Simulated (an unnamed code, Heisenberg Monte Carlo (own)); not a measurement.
# From J_ij to an ordering temperature, by hand: Pd/1 ML Co on Pd(111), hcp site, 2 substrate layers, relaxed

Task: from a short table of exchange couplings for Pd/1 ML Co on Pd(111), hcp site, 2 substrate layers, relaxed, derive the molecular field and what follows from it.

Program: the unnamed code. Level of theory: LDA; plane-wave spin-polarised DFT, collinear, PAW, exchange couplings from one run's states; PAW set soft_1. Results are calculated unless marked as measured.

In doubt: couplings from runs with rigid moments are approximate, which bears on exchange couplings and what follows from them.

### 1. The structure

The cell holds 4 atoms: 3 Pd and 1 Co. Its edges and angles: a = 2.753 Å, b = 2.753 Å, c = 20.429 Å, α = 90.0°, β = 90.0°, γ = 120.0°. Relaxed from a cell built as: pseudomorphic film on a typed substrate lattice, hard-sphere layer spacings, unrelaxed, 14 A of vacuum. Vacuum lies along c.

### 2. The couplings

input.yaml reads:

```yaml
crystal:
  lattice:
    - [2.75276691, -2.9e-07, 0.0]
    - [-1.37638321, 2.38396622, 0.0]
    - [0.0, 0.0, 20.429481]
  atoms:
    - { symbol: Pd, position: [0.0, 0.0, 0.34889724] }
    - { symbol: Pd, position: [0.66666667, 0.33333333, 0.4575925] }
    - { symbol: Co, position: [0.0, 0.0, 0.55278154], spin: 2.0 }
    - { symbol: Pd, position: [0.66666667, 0.33333333, 0.64839871] }
magnetization:
  spin_polarized: true
kpoints:
  mp_grid: { grid: [16, 16, 1] }
  band_path:
    path:
      - [0.0, 0.0, 0.0]
      - [0.4999999997, -1.1e-09, 0.0]
      - [0.3333333331, 0.3333333324, 0.0]
      - [0.0, 0.0, 0.0]
    npoints: 11
hamiltonian:
  xc: lda
  pseudopotentials: { kind: paw, paw: { folder: soft_1 }, xc_functional: pbe }
scf:
  occupations: { method: fermi_dirac, width: 0.1 }
  lower_state_search: "off"
output:
  write_bands: true
  eigenstates:
    nscf_kmesh: { grid: [22, 22, 1] }
    top_band: c72
    exchange_couplings: { magnetic: [{ species: Co }] }
checkpoint:
  read: ground.run
```

On the command line:

```
> dft run input.yaml --threads 4 --pin off --max-ram 8192MiB --backend cpu --events-out ev --progress --plain --runs-dir out
```

Numbers of over 12 decimals in the logs are rounded to 6 here.

The log of the run:

```text
Engine: dft, aarch64-unknown-linux-gnu
Pseudopotentials: kind: paw
Pseudopotential: Pd, paw, valence charge 18, recommended cutoff 420 eV (normal), soft_1/Pd.paw
Pseudopotential: Co, paw, valence charge 17, recommended cutoff 420 eV (normal), soft_1/Co.paw
Functional definition: SPW92
  exchange = slater_x
  correlation = pw_c
Crystal: 4 atoms, lattice volume = 134.069 Å³
[...]
k-point 0 ↑: bands = [... 32 lower, 2.8750, 3.5546, 3.5546, 3.8956, 3.8956, 4.3376, 4.3376, 4.9450, ... 4 higher]
  k-point 1 ↑: bands = [... 32 lower, 2.7713, 3.5397, 3.6419, 3.7330, 3.9010, 4.0708, 4.3379, 5.3227, ... 4 higher]
  k-point 2 ↑: bands = [... 32 lower, 2.7503, 3.3203, 3.5028, 3.6080, 3.9151, 4.1742, 4.3384, 5.9956, ... 4 higher]
  k-point 29 ↓: bands = [... 32 lower, 4.6547, 4.8953, 5.0696, 5.2260, 8.9770, 10.1555, 10.6876, 10.8657, ... 4 higher]
[key lines of the parts left out:]
SCF converged after 3 iterations
Magnetization: 2.8678 μB (36.9339 up, 34.0661 down)
Free energy (F): -25595.032336 eV
Fermi energy:    4.756115 eV
```

Run time: 4.9 min. Hardware: 4 threads of Arm Neoverse V2, shared host; peak memory 2.5 GiB.

This run about the ferromagnetic state, at constrained moments, gave the couplings below. The convention is E = −Σ J_ij e_i·e_j over ordered pairs of unit vectors, so every pair counts twice and J > 0 favours parallel moments. The Co atoms that carry the moments see the same couplings, so one of them stands for all; s is +1 for neighbours whose moment is parallel in this state and −1 for opposed ones.

| distance (Å) | neighbours z | s | J (meV) |
| --- | --- | --- | --- |
| 2.75 | 6 | +1 | 22.7 |
| 4.77 | 6 | +1 | 0.79 |
| 5.51 | 6 | +1 | 0.385 |

Shells beyond 5.51 Å are left out: from this cut on the running sum stays, over the next shells, within 2.5 % of the sum out to 9.5 Å, so closeness to the program's value is partly built in; the exercise shows the formula.

### 3. Mean-field temperature

In mean field each spin sees h = 2 J₀ m along its own direction, with J₀ = Σ z s J (the 2 comes from counting each pair twice). For classical unit spins m = coth x − 1/x with x = h/k_BT, which is x/3 for small x, so order sets in at k_BT = 2 J₀/3.

| distance (Å) | z × s × J | term (meV) | running J₀ (meV) | 2 J₀/3k_B (K) |
| --- | --- | --- | --- | --- |
| 2.75 | 6 × (+1) × (22.7) | 136 | 136 | 1054 |
| 4.77 | 6 × (+1) × (0.79) | 4.74 | 141 | 1090 |
| 5.51 | 6 × (+1) × (0.385) | 2.31 | 143 | 1108 |

With k_B = 0.08617 meV/K: T = 2 × 143.2 / (3 × 0.08617) = 1108 K. The program, summing all shells, gives 1126 K.

### 4. Spin waves

A small precession e_i ∝ exp(iq·R_i) about the ferromagnet obeys ħω(q) = (2g/μ)[J(0) − J(q)], without damping, with g = 2, μ = 2.879 the moment in Bohr magnetons that a rotation carries, and J(q) = Σ J cos(q·R). At the point K, q = (0.333, 0.333, 0.000) in fractions of the reciprocal vectors:

| distance (Å) | z | Σ cos(q·R) | (z − Σ cos) × J (meV) |
| --- | --- | --- | --- |
| 2.75 | 6 | -3.00 | 204 |
| 4.77 | 6 | 6.00 | 6.2e-7 |
| 5.51 | 6 | -3.00 | 3.46 |

The sum is 208 meV, so ħω = 4 × 207.8 / 2.879 = 289 meV. The program's branch has 290 meV there.

### 5. Energies of other orders

The energy of a collinear order is −Σ z s J a spin, with the signs s of that order. Summed by program over every pair out to 9.5 Å, against the free energies of self-consistent runs at a smearing of 0.1 eV (meV a magnetic atom, above «ferro +»; q in fractions of the reciprocal vectors of the smallest cell):

| typed order | from the couplings | self-consistent | largest moment (μB) |
| --- | --- | --- | --- |
| antiferro q=(0,1/2,0) +− | 191 | 206 | 1.87 |

### 6. Outcome

| Quantity | Value |
| --- | --- |
| J₀ from the table | 143 meV |
| mean-field temperature by hand | 1108 K |
| mean-field temperature of the program | 1126 K |
| magnon at K, by hand and by the program | 289 and 290 meV |

What this shows: The table gives J₀ = 143 meV and a mean-field temperature of 1108 K, 1.5 % from the program's value. Summed by distance, the neighbours at 2.75 Å support the order most, with 136 meV. The couplings miss the energies of the other orders by up to 7 %; leaving out the last 1 Å of pairs moves the sums by under 0.01 meV.

What this leaves open: Isotropic couplings in fewer than three dimensions give no order above 0 K, so the mean-field number is a scale of the couplings and no transition. Couplings at another state differ pair by pair by 42 % of their summed size (both at rigid moments); this tests the other formula, not the couplings tabled. In sibling runs with other settings (the kind of rotation and strain; 1 of 4 at rigid moments) the mean-field temperature, where this order stays the lowest by its couplings, runs from 815 to 1237 K. This exercise is set only for crystals whose listed pairs give the program's mean-field value within 4 %, so that agreement is no test of the method. Temperatures are for classical spins of fixed length. The self-consistent state leaves out spin–orbit coupling, though moments sit on 4d or 5d atoms. The program's own search for lower states was off in the run that this rests on.

[Logs and program files are shortened in this print: banners, set-up blocks, solver, clock and traceback lines can be left out without a mark of their own.]

[Logs are printed without paths, hosts, clocks, repeated set-up lines and the standing remarks that a program may print on its own settings, such as how far it seeks lower states.]

[Hosts, paths, dates, database ids (printed as entryN), source tags and the programs' standing remarks are cut or masked in the printed files.]

[Where a cell is said to come from a database of computed structures, the database is the Materials Project.]
